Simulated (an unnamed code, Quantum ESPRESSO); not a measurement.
# honeycomb SbBi, layer by layer, part 2 of 8

Wanted: polarisability and band edges of honeycomb SbBi, layer by layer.

Quantum ESPRESSO 7.5; plane-wave DFT, PBE, GBRV ultrasoft pseudopotentials; geometry by the unnamed code with PAW datasets.

So far: Set-up; Geometry from the unnamed code, 1 layer.

## Step 3: SCF with pw.x, 1 layer: no field

The zero-field run is the reference. tefield and dipfield are on already, so that all runs share k-points and boundary.

Level of this step: plane-wave DFT, PBE, GBRV ultrasoft pseudopotentials (Quantum ESPRESSO 7.5).

n1.f0.in reads:

```
&control
  prefix = 'n1.f0'
  outdir = './out'
  pseudo_dir = './pseudo'
  calculation = 'scf'
  tprnfor = .true.
  tefield = .true.
  dipfield = .true.
/
&system
  ibrav = 0
  nat = 2
  ntyp = 2
  ecutwfc = 40
  ecutrho = 200
  occupations = 'smearing'
  smearing = 'fd'
  degauss = 0.004
  edir = 3
  emaxpos = 0.97
  eopreg = 0.04
  eamp = 0.0
  nbnd = 19
/
&electrons
  conv_thr = 1e-09
  mixing_beta = 0.4
  electron_maxstep = 120
  mixing_mode = 'plain'
/
ATOMIC_SPECIES
  Bi  208.9804  bi_pbe_v1.uspp.F.UPF
  Sb  121.7600  sb_pbe_v1.4.uspp.F.UPF
CELL_PARAMETERS angstrom
  4.24584609853940 0.00000000000000 0.00000000000000
  -2.12292304926970 3.67701058189417 0.00000000000000
  0.00000000000000 0.00000000000000 18.69000000000000
ATOMIC_POSITIONS crystal
  Bi  0.666666666667 0.333333333333 0.455208835045
  Sb  0.333333333333 0.666666666667 0.544791164955
K_POINTS automatic
  6 6 1 0 0 0
```

On the command line:

```sh
$ OMP_NUM_THREADS=1 mpirun -n 4 pw.x -nk 2 -in n1.f0.in > n1.f0.out
```

What it wrote:

```text
Program PWSCF v.7.5 starts
[citation notice left out]

     Parallel version (MPI & OpenMP), running on       4 processor cores
     Number of MPI processes:                 4
     Threads/MPI process:                     1

     MPI processes distributed on     1 nodes
[...]
Current dimensions of program PWSCF are:
     Max number of different atomic species (ntypx) = 10
     Max number of k-points (npk) =  40000
     Max angular momentum in pseudopotentials (lmaxx) =  4
     Presently no symmetry can be used with electric field

     K-points division:     npool     =       2
     R & G space division:  proc/nbgrp/npool/nimage =       2
     Subspace diagonalization in iterative solution of the eigenvalue problem:
     a serial algorithm will be used

     Parallelization info
     --------------------
     sticks:   dense  smooth     PW     G-vecs:    dense   smooth      PW
     Min         444     351    111                46954    33601    5945
     Max         445     352    112                46961    33616    5948
     Sum         889     703    223                93915    67217   11893

     Using Slab Decomposition

     bravais-lattice index     =            0
     lattice parameter (alat)  =       8.0235  a.u.
     unit-cell volume          =    1969.0876 (a.u.)^3
     number of atoms/cell      =            2
     number of atomic types    =            2
     number of electrons       =        30.00
     number of Kohn-Sham states=           19
     kinetic-energy cutoff     =      40.0000  Ry
     charge density cutoff     =     200.0000  Ry
     scf convergence threshold =      1.0E-09
     mixing beta               =       0.4000
     number of iterations used =            8  plain     mixing
     Exchange-correlation=  SLA  PW   PBX  PBC
                           (   1   4   3   4   0   0   0)

     celldm(1)=   8.023486  celldm(2)=   0.000000  celldm(3)=   0.000000
     celldm(4)=   0.000000  celldm(5)=   0.000000  celldm(6)=   0.000000

     crystal axes: (cart. coord. in units of alat)
               a(1) = (   1.000000   0.000000   0.000000 )
               a(2) = (  -0.500000   0.866025   0.000000 )
               a(3) = (   0.000000   0.000000   4.401949 )

     reciprocal axes: (cart. coord. in units 2 pi/alat)
               b(1) = (  1.000000  0.577350 -0.000000 )
               b(2) = (  0.000000  1.154701  0.000000 )
               b(3) = (  0.000000 -0.000000  0.227172 )

     PseudoPot. # 1 for Bi read from file:
     ./pseudo/bi_pbe_v1.uspp.F.UPF
     Pseudo is Ultrasoft + core correction, Zval = 15.0
     Generated by new atomic code, or converted to UPF format
     Using radial grid of  899 points,  6 beta functions with:
                l(1) =   0
                l(2) =   0
                l(3) =   1
                l(4) =   1
                l(5) =   2
                l(6) =   2
     Q(r) pseudized with  6 coefficients,  rinner =    1.000   1.000   1.000
                                                       1.000   1.000

     PseudoPot. # 2 for Sb read from file:
     ./pseudo/sb_pbe_v1.4.uspp.F.UPF
     Pseudo is Ultrasoft + core correction, Zval = 15.0
     Generated by new atomic code, or converted to UPF format
     Using radial grid of  891 points,  6 beta functions with:
                l(1) =   0
                l(2) =   0
                l(3) =   1
                l(4) =   1
                l(5) =   2
                l(6) =   2
     Q(r) pseudized with  8 coefficients,  rinner =    1.350   1.350   1.350
                                                       1.350   1.350

     atomic species   valence    mass     pseudopotential
     Bi               15.00   208.98040     Bi( 1.00)
     Sb               15.00   121.76000     Sb( 1.00)

     No symmetry found

   Cartesian axes

     site n.     atom                  positions (alat units)
         1        Bi     tau(   1) = (   0.5000000   0.2886751   2.0038063  )
         2        Sb     tau(   2) = (  -0.0000000   0.5773503   2.3981432  )

     number of k points=    20  Fermi-Dirac smearing, width (Ry)=  0.0040
                       cart. coord. in units 2pi/alat
        k(    1) = (   0.0000000   0.0000000   0.0000000), wk =   0.0555556
        k(    2) = (   0.0000000   0.1924501   0.0000000), wk =   0.1111111
        k(    3) = (   0.0000000   0.3849002   0.0000000), wk =   0.1111111
        k(    4) = (   0.0000000  -0.5773503   0.0000000), wk =   0.0555556
        k(    5) = (   0.1666667   0.0962250   0.0000000), wk =   0.1111111
        k(    6) = (   0.1666667   0.2886751   0.0000000), wk =   0.1111111
        k(    7) = (   0.1666667   0.4811252   0.0000000), wk =   0.1111111
        k(    8) = (   0.1666667  -0.4811252   0.0000000), wk =   0.1111111
        k(    9) = (   0.1666667  -0.2886751   0.0000000), wk =   0.1111111
        k(   10) = (   0.1666667  -0.0962250   0.0000000), wk =   0.1111111
[...]
k(   20) = (  -0.5000000  -0.8660254   0.0000000), wk =   0.0555556

     Dense  grid:    93915 G-vectors     FFT dimensions: (  40,  40, 160)

     Smooth grid:    67217 G-vectors     FFT dimensions: (  36,  36, 144)

     Check: negative core charge=   -0.000004

     Initial potential from superposition of free atoms

     starting charge      27.9999, renormalised to      30.0000

     negative rho (up, down):  4.852E-02 0.000E+00

     Adding external electric field

     Computed dipole along edir(3) :
        Dipole               -0.0000 Ry au,         -0.0001 Debye
        Dipole field         -0.0000 Ry au,

        Potential amp.        0.0000 Ry
        Total length         33.9062 bohr

     Starting wfcs are   18 randomized atomic wfcs +    1 random wfcs

     Self-consistent Calculation

     iteration #  1     ecut=    40.00 Ry     beta= 0.40
     Davidson diagonalization with overlap
     ethr =  1.00E-02,  avg # of iterations =  8.7

     negative rho (up, down):  4.454E-02 0.000E+00

     Adding external electric field

     Computed dipole along edir(3) :
        Dipole               -0.1206 Ry au,         -0.3066 Debye
        Dipole field         -0.0008 Ry au,

        Potential amp.        0.0522 Ry
        Total length         33.9062 bohr

     total energy              =    -369.98288667 Ry
     estimated scf accuracy    <       1.88187647 Ry

     iteration #  2     ecut=    40.00 Ry     beta= 0.40
[...]
negative rho (up, down):  4.492E-02 0.000E+00

[...]
Dipole               -0.0929 Ry au,         -0.2361 Debye
[...]
total energy              =    -370.17889314 Ry
     estimated scf accuracy    <       0.12606004 Ry

     iteration #  3     ecut=    40.00 Ry     beta= 0.40
[...]
negative rho (up, down):  4.565E-02 0.000E+00

[...]
Dipole               -0.1186 Ry au,         -0.3014 Debye
[...]
total energy              =    -370.20602656 Ry
     estimated scf accuracy    <       0.00657914 Ry

     iteration #  4     ecut=    40.00 Ry     beta= 0.40
[...]
negative rho (up, down):  4.594E-02 0.000E+00

[...]
Dipole               -0.0661 Ry au,         -0.1680 Debye
[...]
total energy              =    -370.20684509 Ry
     estimated scf accuracy    <       0.00207350 Ry

     iteration #  5     ecut=    40.00 Ry     beta= 0.40
[...]
negative rho (up, down):  4.642E-02 0.000E+00

[...]
Dipole               -0.0986 Ry au,         -0.2507 Debye
[...]
total energy              =    -370.20685307 Ry
     estimated scf accuracy    <       0.00335439 Ry

     iteration #  6     ecut=    40.00 Ry     beta= 0.40
[...]
negative rho (up, down):  4.647E-02 0.000E+00

[...]
Dipole               -0.0959 Ry au,         -0.2438 Debye
[...]
total energy              =    -370.20712135 Ry
     estimated scf accuracy    <       0.00004498 Ry

     iteration #  7     ecut=    40.00 Ry     beta= 0.40
[...]
negative rho (up, down):  4.651E-02 0.000E+00

[...]
Dipole               -0.0938 Ry au,         -0.2385 Debye
[...]
total energy              =    -370.20713395 Ry
     estimated scf accuracy    <       0.00000361 Ry

     iteration #  8     ecut=    40.00 Ry     beta= 0.40
[...]
negative rho (up, down):  4.652E-02 0.000E+00

[...]
Dipole               -0.0943 Ry au,         -0.2397 Debye
[...]
total energy              =    -370.20713454 Ry
     estimated scf accuracy    <       0.00000060 Ry

     iteration #  9     ecut=    40.00 Ry     beta= 0.40
[...]
negative rho (up, down):  4.655E-02 0.000E+00

[...]
Dipole               -0.0945 Ry au,         -0.2402 Debye
[...]
total energy              =    -370.20713468 Ry
     estimated scf accuracy    <       0.00000009 Ry

     iteration # 10     ecut=    40.00 Ry     beta= 0.40
[...]
negative rho (up, down):  4.655E-02 0.000E+00

[...]
Dipole               -0.0944 Ry au,         -0.2399 Debye
[...]
total energy              =    -370.20713468 Ry
     estimated scf accuracy    <       0.00000003 Ry

     iteration # 11     ecut=    40.00 Ry     beta= 0.40
[...]
negative rho (up, down):  4.655E-02 0.000E+00

[...]
Dipole               -0.0944 Ry au,         -0.2400 Debye
[...]
total energy              =    -370.20713470 Ry
     estimated scf accuracy    <          3.6E-09 Ry

     iteration # 12     ecut=    40.00 Ry     beta= 0.40
[...]
negative rho (up, down):  4.655E-02 0.000E+00

[...]
Dipole               -0.0944 Ry au,         -0.2400 Debye
[...]
End of self-consistent calculation

          k = 0.0000 0.0000 0.0000 (  8291 PWs)   bands (ev):

   -29.8086 -29.8086 -29.7734 -29.7734 -29.7584 -23.7126 -23.7126 -23.6761
   -23.6761 -23.6688 -13.2373  -8.5010  -1.9717  -1.3626  -1.3626  -0.4025
     1.3278   1.3278   2.4315

          k = 0.0000 0.1925 0.0000 (  8376 PWs)   bands (ev):

   -29.8084 -29.8072 -29.7737 -29.7734 -29.7576 -23.7149 -23.7081 -23.6793
   -23.6767 -23.6661 -12.9880  -8.5736  -3.0669  -1.9162  -1.8679   0.1442
     1.4716   1.7530   2.7763

          k = 0.0000 0.3849 0.0000 (  8418 PWs)   bands (ev):

   -29.8082 -29.8044 -29.7744 -29.7735 -29.7560 -23.7201 -23.6991 -23.6851
   -23.6775 -23.6603 -12.3270  -9.0334  -4.2167  -2.5540  -2.3181  -0.1916
     1.5596   2.0427   3.4953

          k = 0.0000-0.5774 0.0000 (  8438 PWs)   bands (ev):

   -29.8081 -29.8030 -29.7747 -29.7735 -29.7552 -23.7230 -23.6950 -23.6877
   -23.6776 -23.6572 -11.8059  -9.5601  -4.3261  -2.8624  -2.8209   0.1746
     1.0240   2.0426   3.6599

          k = 0.1667 0.0962 0.0000 (  8376 PWs)   bands (ev):

   -29.8084 -29.8072 -29.7737 -29.7734 -29.7576 -23.7149 -23.7081 -23.6793
   -23.6767 -23.6661 -12.9880  -8.5736  -3.0669  -1.9162  -1.8679   0.1442
     1.4716   1.7530   2.7764

          k = 0.1667 0.2887 0.0000 (  8404 PWs)   bands (ev):

   -29.8079 -29.8055 -29.7742 -29.7735 -29.7564 -23.7170 -23.7030 -23.6830
   -23.6780 -23.6619 -12.5258  -8.8467  -3.8175  -3.1105  -1.9709   0.6003
     1.2028   2.0494   3.3217

[...]
the Fermi energy is    -0.8669 ev

!    total energy              =    -370.20713470 Ry
     estimated scf accuracy    <          2.7E-10 Ry
     smearing contrib. (-TS)   =      -0.00000099 Ry
     internal energy E=F+TS    =    -370.20713371 Ry

     The total energy is F=E-TS. E is the sum of the following terms:
     one-electron contribution =    -946.60670008 Ry
     hartree contribution      =     478.90151628 Ry
     xc contribution           =    -108.59532819 Ry
     ewald contribution        =     206.09332141 Ry
     electric field correction =       0.00005688 Ry

     convergence has been achieved in  12 iterations

     negative rho (up, down):  4.655E-02 0.000E+00

     Forces acting on atoms (cartesian axes, Ry/au):

     atom    1 type  1   force =    -0.00000016   -0.00000005   -0.00052563
     atom    2 type  2   force =     0.00000016    0.00000005    0.00052563

     Total force =     0.000743     Total SCF correction =     0.000040

[...]
=------------------------------------------------------------------------------=
   JOB DONE.
=------------------------------------------------------------------------------=
[key lines of the parts left out:]
Dipole field         -0.0006 Ry au,
```

Numbers from this step:

```
free energy                          : -5036.9247 eV
Fermi energy                         : -0.8669 eV
dipole along the normal              : -0.04997 e·Å
valence top, on the run's zero       : -1.363 eV
conduction bottom, on the run's zero : -0.4025 eV
gap by band count                    : 0.9601 eV
```

The run needed 12 iterations to bring the estimated error under 1e-09 Ry; the largest force on any atom, held or free, is 0.01 eV/Å.

## Step 4: Electrostatic potential, 1 layer

plot_num = 11 writes the bare and Hartree potential. It leaves out exchange and correlation, which fade slowly, so it flattens close to the surface.

n1.f0.pot.in reads:

```
&inputpp
  prefix = 'n1.f0'
  outdir = './out'
  filplot = 'n1.f0.pot.dat'
  plot_num = 11
/
```

On the command line:

```sh
$ OMP_NUM_THREADS=1 mpirun -n 4 pp.x -in n1.f0.pot.in > n1.f0.pot.out
```

What it wrote:

```text
[banner, memory and clock lines left out]
Program POST-PROC v.7.5 starts

          URL

     ./out/n1.f0.save/

     IMPORTANT: XC functional enforced from input :
     Exchange-correlation= PBE
                           (   1   4   3   4   0   0   0)
     Any further DFT definition will be discarded
     Please, verify this is what you really want

     Check: negative core charge=   -0.000004

     negative rho (up, down):  4.655E-02 0.000E+00

     Adding external electric field

     Computed dipole along edir(3) :
        Dipole               -0.0944 Ry au,         -0.2400 Debye
        Dipole field         -0.0006 Ry au,

        Potential amp.        0.0409 Ry
        Total length         33.9062 bohr

     Calling punch_plot, plot_num =  11

     Adding external electric field

     Computed dipole along edir(3) :
        Dipole               -0.0944 Ry au,         -0.2400 Debye
        Dipole field         -0.0006 Ry au,

        Potential amp.        0.0409 Ry
        Total length         33.9062 bohr

     Writing data to file  n1.f0.pot.dat
     Message from routine chdens:
     namelist plot not found or invalid, exiting
```

Read from the output:

- slope of the potential above: 1.21e-4 eV/Å
- upper vacuum line continued to the top atoms, over the valence top: 4.812 eV
- slope of the potential below: -1.66e-4 eV/Å
- lower vacuum line continued to the bottom atoms, over the valence top: 4.233 eV
- vacuum level at the upper face over the valence top of the mesh: 4.813 eV
- vacuum level at the lower face over the valence top of the mesh: 4.234 eV

Electrostatic potential energy of an electron, with the sawtooth; zero at the highest filled level of the SCF mesh. Table of potential energy, planar mean by z:

z (Å), potential energy, planar mean (eV) and a bar from the least value:
```
      0.0        4.4 #############################
      0.5        4.2 #############################
      1.0        4.2 #############################
      1.5        4.2 #############################
      2.0        4.2 #############################
      2.5        4.2 #############################
      3.0        4.2 #############################
      3.5        4.2 #############################
      4.0        4.2 #############################
      4.5        4.2 #############################
      5.0        4.2 #############################
      5.5        4.2 #############################
      6.0        4.2 #############################
      6.5        4.0 #############################
      7.0        3.4 ###########################
      7.5        1.1 #######################
      8.0       -6.2 ##########
      8.5      -12.1 
      9.0       -7.8 ########
      9.5       -4.9 #############
     10.0       -8.5 ######
     10.5       -6.8 #########
     11.0        0.0 #####################
     11.5        3.5 ############################
     12.0        4.5 #############################
     12.5        4.7 ##############################
     13.0        4.8 ##############################
     13.5        4.8 ##############################
     14.0        4.8 ##############################
     14.5        4.8 ##############################
     15.0        4.8 ##############################
     15.5        4.8 ##############################
     16.0        4.8 ##############################
     16.5        4.8 ##############################
     17.0        4.8 ##############################
     17.5        4.8 ##############################
     18.0        4.8 ##############################
     18.5        4.5 #############################
```

## Step 5: Self-consistent run, 1 layer: field 0.1 V/Å

eamp is the field in Hartree atomic units (1 a.u. = 51.42 V/Å). With dipfield on, it is the field in the vacuum beside an isolated sheet. The run starts from the density of the one before.

n1.f1.in, as its differences from the input of step 3:

```diff
@@ -1,3 +1,3 @@
 &control
-  prefix = 'n1.f0'
+  prefix = 'n1.f1'
   outdir = './out'
@@ -21,3 +21,3 @@
   eopreg = 0.04
-  eamp = 0.0
+  eamp = 0.00194469
   nbnd = 19
@@ -29,2 +29,3 @@
   mixing_mode = 'plain'
+  startingpot = 'file'
 /
```

On the command line:

```sh
$ cp -r out/n1.f0.save out/n1.f1.save
$ OMP_NUM_THREADS=1 mpirun -n 4 pw.x -nk 2 -in n1.f1.in > n1.f1.out
```

What it wrote:

```text
[banner, memory and clock lines left out]
Program PWSCF v.7.5 starts
[...]
number of electrons       =        30.00
     number of Kohn-Sham states=           19
     kinetic-energy cutoff     =      40.0000  Ry
     charge density cutoff     =     200.0000  Ry
[...]
number of k points=    20  Fermi-Dirac smearing, width (Ry)=  0.0040
[...]
Dense  grid:    93915 G-vectors     FFT dimensions: (  40,  40, 160)
[...]
The initial density is read from file :
[...]
negative rho (up, down):  4.655E-02 0.000E+00
[...]
Starting wfcs are   18 randomized atomic wfcs +    1 random wfcs
[...]
negative rho (up, down):  4.667E-02 0.000E+00
[...]
estimated scf accuracy    <       0.00970222 Ry
[...]
negative rho (up, down):  4.657E-02 0.000E+00
[...]
estimated scf accuracy    <       0.07135240 Ry
[...]
negative rho (up, down):  4.657E-02 0.000E+00
[...]
estimated scf accuracy    <       0.00002159 Ry
[...]
negative rho (up, down):  4.656E-02 0.000E+00
[...]
estimated scf accuracy    <       0.00000400 Ry
[...]
negative rho (up, down):  4.656E-02 0.000E+00
[...]
estimated scf accuracy    <       0.00000031 Ry
[...]
negative rho (up, down):  4.656E-02 0.000E+00
[...]
estimated scf accuracy    <       0.00000008 Ry
[...]
negative rho (up, down):  4.655E-02 0.000E+00
[...]
estimated scf accuracy    <          3.4E-09 Ry
[...]
negative rho (up, down):  4.655E-02 0.000E+00
[...]
estimated scf accuracy    <          1.1E-09 Ry
[...]
negative rho (up, down):  4.655E-02 0.000E+00
[...]
Computed dipole along edir(3) :
        Dipole               -0.0186 Ry au,         -0.0473 Debye
        Dipole field         -0.0001 Ry au,
        E field amplitude [Ha a.u.]:  1.9447E-03
        Potential amp.        0.1399 Ry
        Total length         33.9062 bohr
[...]
the Fermi energy is    -0.8616 ev
!    total energy              =    -370.20691494 Ry
     estimated scf accuracy    <          2.0E-10 Ry
     smearing contrib. (-TS)   =      -0.00000104 Ry
     internal energy E=F+TS    =    -370.20691390 Ry
[...]
one-electron contribution =    -946.59401390 Ry
     hartree contribution      =     478.88865156 Ry
     xc contribution           =    -108.59494760 Ry
     ewald contribution        =     206.09332141 Ry
     electric field correction =       0.00007463 Ry
     convergence has been achieved in   9 iterations
     negative rho (up, down):  4.655E-02 0.000E+00
[...]
Total force =     0.000817     Total SCF correction =     0.000128
[...]
```

This step gave:

| Quantity | Value |
| --- | --- |
| free energy | -5036.9217 eV |
| Fermi energy | -0.8616 eV |
| dipole along the normal | -0.009848 e·Å |
| valence top, on the run's zero | -1.354 eV |
| conduction bottom, on the run's zero | -0.4010 eV |
| gap by band count | 0.9530 eV |

(Continued in part 3 of 8.)

[Logs are printed without paths, hosts, clocks, repeated set-up lines and the standing remarks that a program may print on its own settings, such as how far it seeks lower states.]

[Hosts, paths, dates, database ids (printed as entryN), source tags and the programs' standing remarks are cut or masked in the printed files.]

[Maps of the electrostatic potential energy from the unnamed code leave out the sawtooth potential of an applied field or a dipole correction, so their vacuum need not be flat; planar profiles and work functions include it.]
